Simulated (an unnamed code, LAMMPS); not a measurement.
# Charge trapping in glassy CaAl2Si2O8 (91 atoms), part 3 of 4

Aim: add and remove one electron in glassy CaAl2Si2O8 (91 atoms), with atoms held and relaxed, and read trapping energy and localisation.

unnamed code; Kohn-Sham DFT, PBE, PAW (set soft_2), plane waves.

The cell: 14 Al, 7 Ca, 56 O and 14 Si. The quench rate of 10 K/ps far exceeds what a furnace or splat quench reaches. The network of bonds at the start is that of the classical potential that made the cell. Only the Γ point is sampled, in a cell whose shortest periodic width is 11 Å.

So far. Step 6 (An extra electron, atoms relaxed): The relaxation converged after 3 steps, 0.00891 eV below its start, with a largest force component of 0.028 eV/Å. Step 6 (An extra electron, atoms relaxed): An extra electron, atoms relaxed: the energy stands 8.07 eV above that of the reference, with a moment of 0.53 μB. An odd electron should give 1 μB; this run ended with the carrier shared between both spins.

## 7. An extra electron, levels at the relaxed geometry

A single point at the new geometry gives levels and spin density.

input.yaml

```yaml
crystal:
  lattice:
    - [10.6093, 0.0, 0.0]
    - [0.0, 10.6093, 0.0]
    - [0.0, 0.0, 10.6093]
  atoms:
    - { symbol: Al, position: [0.8592, 0.97694, 0.85542] }
    - { symbol: Al, position: [0.92808, 0.76685, 0.35944] }
    - { symbol: Al, position: [0.06474, 0.19856, 0.77932] }
    - { symbol: Al, position: [0.84656, 0.29398, 0.13236] }
    - { symbol: Al, position: [0.13328, 0.30738, 0.04648] }
    - { symbol: Al, position: [0.29449, 0.01742, 0.85851] }
    [... 79 atom lines left out ...]
    - { symbol: Si, position: [0.26426, 0.79655, 0.03117] }
    - { symbol: Si, position: [0.91267, 0.21917, 0.5176] }
    - { symbol: Si, position: [0.20584, 0.76702, 0.43925] }
    - { symbol: Si, position: [0.40568, 0.3762, 0.58169] }
    - { symbol: Si, position: [0.5492, 0.35655, 0.83327] }
    - { symbol: Si, position: [0.53911, 0.57547, 0.43778] }
total_charge: -1
kpoints:
  mp_grid: { grid: [1, 1, 1] }
hamiltonian:
  xc: pbe
scf:
  occupations: { method: fermi_dirac, width: 0.01 }
  lower_state_search: "off"
output:
  forces: true
  stress: true
  populations: true
  dos:
    method: { smearing: { sigma: 0.08 } }
    de: 0.1
    projected: { site_lists: { Al: [Al], Ca: [Ca], O: [O], Si: [Si] } }
  eigenvalues: true
  write_density: true
  write_potential: true
  volumetric_format: npy
magnetization:
  spin_polarized: true
  initial_magnetization: 1
```

Started as:

```
> dft run input.yaml --threads 4 --pin off --max-ram 8192MiB --backend cpu --events-out ev --progress --plain --runs-dir out
```

Numbers of over 12 decimals in the logs are rounded to 6 here.

The program printed:

```text
[...]
Crystal: 91 atoms, lattice volume = 1194.154 Å³
Basis set: ecut = 420 eV, 23439 PW (Γ), exchange–correlation on 144×144×144 points (8 copies of the dense FFT grid, shifted against one another)
Bands: 344, of which v1, the nominal top of the filled ones, is band 253 counted from 1 (252 counted from 0)
Symmetry: 1 space group operations
[...]
k-points: 1
[...]
Starting moments: Σ|m| = 1 μB on 91 of 91 sites
[...]
SCF iter   1: F=—  HF=-61093.105864 eV  |F-HF|=—  |Δ(HF+E_count)|=         —  Δρ=5.08e-2 (↑5.08e-2 ↓4.96e-2)  dr2=1.89e2  dr2_m=2.52e-1  M=1.000 μB ∫|m|=1.043 μB  β_m=1.00  ethr=3.10e-3  ⟨swp⟩=9.0  Hψ=3581  notcnv=0  defer=114
[...]
SCF iter   2: F=—  HF=-61054.553244 eV  |F-HF|=—  |Δ(HF+E_count)|=         —  Δρ=2.80e-2 (↑2.80e-2 ↓2.77e-2)  dr2=7.31e1  dr2_m=9.76e-2  M=1.000 μB ∫|m|=1.055 μB  β_m=0.30  ethr=3.10e-3  ⟨swp⟩=3.0  Hψ=1318  notcnv=0  defer=170
[...]
SCF iter   7: F=—  HF=-61033.042828 eV  |F-HF|=—  |Δ(HF+E_count)|=   3.36e-2  Δρ=1.46e-3 (↑1.46e-3 ↓1.37e-3)  dr2=4.07e-2  dr2_m=1.38e-2  M=0.485 μB ∫|m|=0.512 μB  β_m=0.30  ethr=3.90e-5  ⟨swp⟩=5.5  Hψ=1067  notcnv=0  defer=169
[...]
SCF iter   9: F=—  HF=-61033.086350 eV  |F-HF|=—  |Δ(HF+E_count)|=   2.74e-2  Δρ=1.70e-4 (↑1.57e-4 ↓1.70e-4)  dr2=1.88e-3  dr2_m=3.79e-5  M=0.570 μB ∫|m|=0.590 μB  β_m=0.73  ethr=5.05e-6  ⟨swp⟩=5.5  Hψ=1340  notcnv=0  defer=169
[...]
SCF iter  19: F=-61033.090275 eV  HF=-61033.090275 eV  |F-HF|=2.76e-10  |Δ(HF+E_count)|=   8.68e-8  Δρ=4.73e-7 (↑4.37e-7 ↓4.73e-7)  dr2=5.32e-9  dr2_m=8.35e-10  M=0.532 μB ∫|m|=0.553 μB  β_m=0.90  ethr=4.27e-12  ⟨swp⟩=7.0  Hψ=4108  notcnv=0
SCF iter  20: F=-61033.090275 eV  HF=-61033.090275 eV  |F-HF|=9.46e-10  |Δ(HF+E_count)|=   1.25e-8  Δρ=2.35e-7 (↑2.35e-7 ↓2.34e-7)  dr2=2.07e-9  dr2_m=6.32e-11  M=0.530 μB ∫|m|=0.551 μB  ethr=1.05e-12  ⟨swp⟩=5.0  Hψ=3570  notcnv=0
SCF 1 converged in 20 iterations: F = -61033.090275 eV  dr2 = 2.07e-9
[...]
SCF converged after 20 iterations
Magnetization: 0.5302 μB (252.7651 up, 252.2349 down)
Absolute magnetization: 0.5524 μB (∫|ρ↑−ρ↓|, with the PAW one-centre terms)
[...]
Per-site moments (μB) at R_I (Å): [(0.000728151, 0.720939), (0.00120751, 0.720128), (0.0010657, 0.713384), (0.00100898, 0.712270), (0.000739619, 0.694920), [...]
Free energy (F): -61033.090275 eV
[...]
Internal energy: -61033.079373 eV  (E = F + TS)
E sigma→0 (E₀):  -61033.084824 eV
Entropy (-TS):   -0.010902 eV (-0.120 meV/atom)
Fermi energy:    8.047931 eV
[...]
Σ components = -61033.090275   (vs F -61033.090275, Δ=0.00e0)
--- Forces (eV/Å), atoms counted from 1 ---
  atom   1  Al     0.00537873     0.00255949    -0.00874702
  atom   2  Al    -0.01028387    -0.00167668    -0.00310400
  atom   3  Al    -0.00902218    -0.00163805    -0.00400854
  atom   4  Al     0.00161186    -0.00274358     0.01402991
[...]
atom  91  Si    -0.01629276     0.00103747     0.00527043
  max |Σ_I F_I| component: 8.98e-5 eV/Å
--- Stress (GPa, compression-positive) ---
        2.413062       0.597612      -1.308205
        0.597607       2.054045       0.206399
       -1.308208       0.206397       1.773153
  P = ⅓ Tr σ = 2.0801 GPa (20.801 kbar)
--- Band table (eV) ---
[...]
--- Löwdin populations: 91 sites ---
  site symbol       q [e]    m [muB]
     0     Al      1.6873     0.0067
     1     Al      1.6824     0.0122
     2     Al      1.7108     0.0091
[...]
90     Si      2.3378     0.0035
  spilling = 0.012144 (of n_electrons = 505.000000)
```

Wall time 76 s (4 threads of Arm Neoverse V1, shared host); peak memory 2.4 GiB; 5 min of CPU time.

An extra electron, levels at the relaxed geometry: the energy stands 8.07 eV above that of the reference, with a moment of 0.53 μB. An odd electron should give 1 μB; this run ended with the carrier shared between both spins.

The levels nearest the highest filled one (over half full), pooled over k-points and spins:

```csv
level less the highest filled one (eV),occupation
-3.65,1
-3.21,1
-3.21,1
0,0.765
0.0236,0.235
1.47,0
1.51,0
1.64,0
```

Spin density in the ac plane at fractional y = 0.575, with atoms of Al and Ca and O and Si within 0.2 Å of it.

Values in units of 1e-3 e/Å³, 13 rows by 16 columns, each cell a mean:
```
 0.1  0.2  0.3  0.5  0.3  0.4  0.5  0.7  0.7  0.5  0.7  0.4  0.2  0.4  0.5  0.2
 0.4  0.1  0.6  0.2  0.5  0.4  0.4  0.4  0.1  0.0  0.3  0.1  0.1  0.5  1.0  0.8
 0.8  0.6  4.0  0.1  0.5  0.5  0.3  0.2  0.0  0.1  0.4  0.4  0.3  0.4  0.9  1.5
 1.2  0.6  0.2  0.2  0.6  0.4  0.2  0.2  0.2  0.4  0.6  0.7  0.3  0.0  1.6  0.5
 0.6  0.5  0.5  0.3  0.2  0.0  0.0  0.1  0.2  0.4  0.7  0.8  0.6 -0.1  1.8  0.1
 0.1  0.0  0.1  0.6  0.4  0.2  0.1  0.1  0.1  0.3  0.5  0.7  0.9  0.8  0.6  0.5
 0.2  0.2  0.3  0.5  0.6  0.5  0.6  0.7  0.3  0.3  0.0  0.3  0.4  0.8  0.4  0.2
 0.1  0.4  0.1  0.1  0.3  0.5  0.6  0.8  0.2  0.3  0.2  3.5  0.3  0.2  1.5  2.9
 0.4  0.8  0.1  0.0  0.1  0.2  0.0  0.9  0.3  0.4  0.2  0.2  0.6  0.7  0.6  1.0
 0.8  0.9  0.6  0.3  0.1  0.0  0.0  0.9  0.4  0.3  0.6  0.9  1.3  1.2  0.7  0.5
 0.7  0.7  0.6  0.6  0.4  0.6  0.8  0.5  0.2  0.2  0.5  0.9  0.9  0.6  0.7  0.8
 0.5  0.4  0.3  0.2  0.4  0.9  1.1  0.8  0.2  0.0  0.1  0.5  0.2  1.0  0.2  0.6
 0.3  0.3  0.1  0.0  0.0  0.4  0.7  0.6  0.2  0.0  0.2  0.5  0.2  0.1  0.3  0.4
```
Columns run along a (10.6 Å), rows up along c (10.6 Å). Atoms in or near the plane, at fractional coordinates: Al at (0.21, 0.66), Ca at (0.84, 0.09), O at (0.94, 0.39), O at (0.15, 0.81), O at (0.47, 0.30), O at (0.69, 0.42), Si at (0.12, 0.96), Si at (0.54, 0.44).

## 8. Neutral at the geometry of the electron

The neutral cell at the new geometry gives the energy of that geometry without the charge.

input.yaml

```yaml
crystal:
  lattice:
    - [10.6093, 0.0, 0.0]
    - [0.0, 10.6093, 0.0]
    - [0.0, 0.0, 10.6093]
  atoms:
    [... the 91 atom lines of step 7 ...]
kpoints:
  mp_grid: { grid: [1, 1, 1] }
hamiltonian:
  xc: pbe
scf:
  occupations: { method: fixed }
output:
  forces: true
  stress: true
  populations: true
  dos:
    method: { smearing: { sigma: 0.08 } }
    de: 0.1
    projected: { site_lists: { Al: [Al], Ca: [Ca], O: [O], Si: [Si] } }
  eigenvalues: true
```

The program printed:

```text
[...]
Crystal: 91 atoms, lattice volume = 1194.154 Å³
Basis set: ecut = 420 eV, 23439 PW (Γ), exchange–correlation on 144×144×144 points (8 copies of the dense FFT grid, shifted against one another)
Bands: 343, of which v1, the nominal top of the filled ones, is band 252 counted from 1 (251 counted from 0)
Symmetry: 1 space group operations
[...]
k-points: 1
[...]
SCF iter   1: F=—  HF=-61041.170365 eV  |F-HF|=—  |Δ(HF+E_count)|=         —  Δρ=2.01e-3  dr2=6.44e-2  ethr=1.77e-3  ⟨swp⟩=7.0  Hψ=1480  notcnv=0  defer=88
[...]
SCF iter   8: F=—  HF=-61041.147972 eV  |F-HF|=—  |Δ(HF+E_count)|=   8.21e-7  Δρ=6.20e-6  dr2=4.08e-7  ethr=2.52e-10  ⟨swp⟩=2.0  Hψ=505  notcnv=0  defer=89
SCF iter   9: F=-61041.147972 eV  HF=-61041.147972 eV  |F-HF|=1.66e-8  |Δ(HF+E_count)|=   6.58e-8  Δρ=1.37e-6  dr2=2.22e-8  ethr=1.98e-11  ⟨swp⟩=19.0  Hψ=2596  notcnv=0
SCF 1 converged in 9 iterations: F = -61041.147972 eV  dr2 = 2.22e-8
[...]
SCF converged after 9 iterations
Free energy (F): -61041.147972 eV
[...]
Internal energy: -61041.147972 eV  (E = F + TS)
E sigma→0 (E₀):  -61041.147972 eV
Fermi energy:    4.860643 eV
[...]
Σ components = -61041.147972   (vs F -61041.147972, Δ=0.00e0)
--- Forces (eV/Å), atoms counted from 1 ---
  atom   1  Al    -0.02653018     0.01499780     0.03852634
  atom   2  Al     0.03565388     0.05840148    -0.07452209
  atom   3  Al    -0.02652949    -0.02500655     0.05887294
  atom   4  Al    -0.00409055    -0.01277116    -0.03796274
[...]
atom  91  Si    -0.06376973     0.02363038     0.01354372
  max |Σ_I F_I| component: 1.55e-4 eV/Å
--- Stress (GPa, compression-positive) ---
        2.254036       0.613787      -1.363390
        0.613782       1.833882       0.214367
       -1.363393       0.214364       1.534566
  P = ⅓ Tr σ = 1.8742 GPa (18.742 kbar)
--- Band table (eV) ---
[...]
--- Löwdin populations: 91 sites ---
  site symbol       q [e]
     0     Al      1.6729
     1     Al      1.6607
     2     Al      1.6939
[...]
90     Si      2.3296
  spilling = 0.012054 (of n_electrons = 504.000000)
```

Elapsed: 18 s, on 4 threads; peak memory 1.4 GiB.

Neutral at the geometry of the electron: the energy stands 0.00827 eV above that of the reference.

## 9. An extra hole, atoms held

The electron count changes by one with the atoms held: a vertical process, on a uniform background, with spin and a narrow Fermi–Dirac smearing. Its energy against the neutral cell hangs on the program's zero of potential.

input.yaml, as its differences from that of step 8:

```diff
@@ -6,3 +6,4 @@
   atoms:
-    [... the 91 atom lines of step 7 ...]
+    [... the 91 atom lines of step 4 ...]
+total_charge: 1
 kpoints:
@@ -12,3 +13,4 @@
 scf:
-  occupations: { method: fixed }
+  occupations: { method: fermi_dirac, width: 0.01 }
+  lower_state_search: "off"
 output:
@@ -22 +24,7 @@
   eigenvalues: true
+  write_density: true
+  write_potential: true
+  volumetric_format: npy
+magnetization:
+  spin_polarized: true
+  initial_magnetization: 1
```

The program printed:

```text
[...]
Crystal: 91 atoms, lattice volume = 1194.154 Å³
Basis set: ecut = 420 eV, 23439 PW (Γ), exchange–correlation on 144×144×144 points (8 copies of the dense FFT grid, shifted against one another)
Bands: 343, of which v1, the nominal top of the filled ones, is band 252 counted from 1 (251 counted from 0)
Symmetry: 1 space group operations
[...]
k-points: 1
[...]
Starting moments: Σ|m| = 1 μB on 91 of 91 sites
[...]
SCF iter   1: F=—  HF=-61108.009120 eV  |F-HF|=—  |Δ(HF+E_count)|=         —  Δρ=5.35e-2 (↑5.28e-2 ↓5.35e-2)  dr2=1.88e2  dr2_m=5.04e-1  M=1.000 μB ∫|m|=1.040 μB  β_m=1.00  ethr=3.10e-3  ⟨swp⟩=8.0  Hψ=3570  notcnv=0  defer=112
[...]
SCF iter   2: F=—  HF=-61068.175939 eV  |F-HF|=—  |Δ(HF+E_count)|=         —  Δρ=3.07e-2 (↑2.84e-2 ↓3.07e-2)  dr2=7.46e1  dr2_m=4.54e-1  M=1.000 μB ∫|m|=1.095 μB  β_m=0.30  ethr=3.10e-3  ⟨swp⟩=3.0  Hψ=1308  notcnv=0  defer=170
[...]
SCF iter  15: F=—  HF=-61045.416415 eV  |F-HF|=—  |Δ(HF+E_count)|=   2.77e-3  Δρ=3.66e-3 (↑1.36e-3 ↓3.66e-3)  dr2=3.53e-1  dr2_m=3.61e-2  M=1.000 μB ∫|m|=1.089 μB  β_m=0.30  ethr=1.78e-5  ⟨swp⟩=5.5  Hψ=708  notcnv=0  defer=174
[...]
spin-set hold released at iteration 15 (site moments' squared step at or under half its running peak, from the soft ceiling on): the magnetisation degrees of freedom join the quasi-Newton model from the next iteration; the mixer history was flushed
SCF iter  16: F=—  HF=-61045.460703 eV  |F-HF|=—  |Δ(HF+E_count)|=   4.43e-2  Δρ=8.69e-3 (↑1.12e-3 ↓8.69e-3)  dr2=1.43e0  dr2_m=1.97e-1  M=1.000 μB ∫|m|=1.128 μB  β_m=0.16  ethr=1.78e-5  ⟨swp⟩=7.0  Hψ=902  notcnv=0  defer=176  recentre
SCF iter  17: F=—  HF=-61045.418099 eV  |F-HF|=—  |Δ(HF+E_count)|=   4.26e-2  Δρ=5.25e-3 (↑1.02e-3 ↓5.25e-3)  dr2=3.83e-1  dr2_m=9.91e-2  M=1.000 μB ∫|m|=1.110 μB  β_m=0.15  ethr=1.78e-5  ⟨swp⟩=7.0  Hψ=1176  notcnv=0  defer=174
[...]
SCF iter  35: F=-61045.419277 eV  HF=-61045.419277 eV  |F-HF|=7.33e-9  |Δ(HF+E_count)|=  2.91e-10  Δρ=7.01e-7 (↑1.54e-7 ↓7.01e-7)  dr2=1.04e-8  dr2_m=1.24e-9  M=0.998 μB ∫|m|=1.104 μB  β_m=0.33  ethr=1.88e-11  ⟨swp⟩=6.0  Hψ=3058  notcnv=0
SCF iter  36: F=-61045.419277 eV  HF=-61045.419277 eV  |F-HF|=5.24e-10  |Δ(HF+E_count)|=  5.17e-10  Δρ=1.95e-7 (↑7.08e-8 ↓1.95e-7)  dr2=1.00e-9  dr2_m=9.15e-11  M=0.998 μB ∫|m|=1.104 μB  ethr=2.06e-12  ⟨swp⟩=5.0  Hψ=2816  notcnv=0
SCF 1 converged in 36 iterations: F = -61045.419277 eV  dr2 = 1.00e-9
[...]
SCF converged after 36 iterations
Magnetization: 0.9980 μB (251.9990 up, 251.0010 down)
Absolute magnetization: 1.1058 μB (∫|ρ↑−ρ↓|, with the PAW one-centre terms)
[...]
Per-site moments (μB) at R_I (Å): [(-4.331123657965351e-5, 0.720371), (-2.326808983615695e-5, 0.719057), (-0.000810749, 0.712788), (1.766007293664431e-5, 0.712023), (-0.000172749, 0.694506), [...]
Free energy (F): -61045.419277 eV
[...]
Internal energy: -61045.413908 eV  (E = F + TS)
E sigma→0 (E₀):  -61045.416593 eV
Entropy (-TS):   -0.005369 eV (-0.059 meV/atom)
Fermi energy:    3.861009 eV
[...]
Σ components = -61045.419277   (vs F -61045.419277, Δ=0.00e0)
--- Forces (eV/Å), atoms counted from 1 ---
  atom   1  Al    -0.17276405    -0.16642943     0.13658575
  atom   2  Al    -0.22897293    -0.11678507    -0.15973643
  atom   3  Al    -0.96849791     0.31852591    -0.56233249
  atom   4  Al    -0.17955602     0.07040864     0.06545233
[...]
atom  91  Si     0.20057473    -0.34986795    -0.27212807
  max |Σ_I F_I| component: 9.11e-5 eV/Å
--- Stress (GPa, compression-positive) ---
        3.114490       0.643175      -1.139112
        0.643169       2.547943       0.005307
       -1.139116       0.005306       2.178566
  P = ⅓ Tr σ = 2.6137 GPa (26.137 kbar)
--- Band table (eV) ---
[...]
--- Löwdin populations: 91 sites ---
  site symbol       q [e]    m [muB]
     0     Al      1.6683    -0.0006
     1     Al      1.6502    -0.0002
     2     Al      1.6747    -0.0087
[...]
90     Si      2.3196    -0.0011
  spilling = 0.011881 (of n_electrons = 503.000000)
```

Run time: 78 s. Hardware: 4 threads; peak memory 2.3 GiB.

An extra hole, atoms held: the energy stands 4.26 eV below that of the reference, with a moment of 1.00 μB.

The levels nearest the highest filled one (over half full), pooled over k-points and spins:

| level less the highest filled one (eV) | occupation |
| --- | --- |
| -0.111 | 1 |
| -0.05 | 0.999 |
| -0.0437 | 0.999 |
| 0 | 0.927 |
| 0.0507 | 0.074 |
| 4.28 | 0 |
| 4.29 | 0 |
| 5.66 | 0 |

Spin density in the ac plane at fractional y = 0.575, with atoms of Al and Ca and O and Si within 0.2 Å of it.

Ten even steps from '_' (-0.02 × 1e-2 e/Å³) to '@' (1.16 × 1e-2 e/Å³), each cell a mean:
```
____________________________________________________________
____________________________________________________________
____________________________________________________________
______....__________________________________________________
______::==__________________________________________________
____________________________________________________________
____________________________________________________________
____________________________________________________________
____________________________________________________________
______________________________..____________________________
____________________________......__________________________
______________________________..____________________________
____________________________________________________________
________________________________________..::________________
________....____________________________....________________
__________________________..________________________________
__________________________::@@**..__________________________
__________________________..%%++..__________________________
____________________________..______________________________
____________________________________________________________
____________________________________________________________
____________________________________________________________
____________________________________________________________
____________________________________________________________
```
Columns run along a (10.6 Å), rows up along c (10.6 Å). Atoms in or near the plane, at fractional coordinates: Al at (0.21, 0.66), Ca at (0.84, 0.09), O at (0.94, 0.39), O at (0.15, 0.81), O at (0.47, 0.30), O at (0.69, 0.42), Si at (0.12, 0.96), Si at (0.54, 0.44).

## 10. An extra hole, atoms relaxed

The atoms now respond to the charge; the energy gained comes from screening by the atoms, from trapping if the charge localises, and from any strain left in the reference.

Input and log are left out; they have the form of those shown for this kind of step.

It took 4.3 min on 4 threads of Arm Neoverse V1, shared host; peak memory 2.3 GiB; 17 min of CPU time.

The relaxation converged after 11 steps, 0.667 eV below its start, with a largest force component of 0.037 eV/Å.

An extra hole, atoms relaxed: the energy stands 4.93 eV below that of the reference, with a moment of 1.00 μB.

[end of part 3 of 4]

[Logs are printed without paths, hosts, clocks, repeated set-up lines and the standing remarks that a program may print on its own settings, such as how far it seeks lower states.]

[Hosts, paths, dates, database ids (printed as entryN), source tags and the programs' standing remarks are cut or masked in the printed files.]
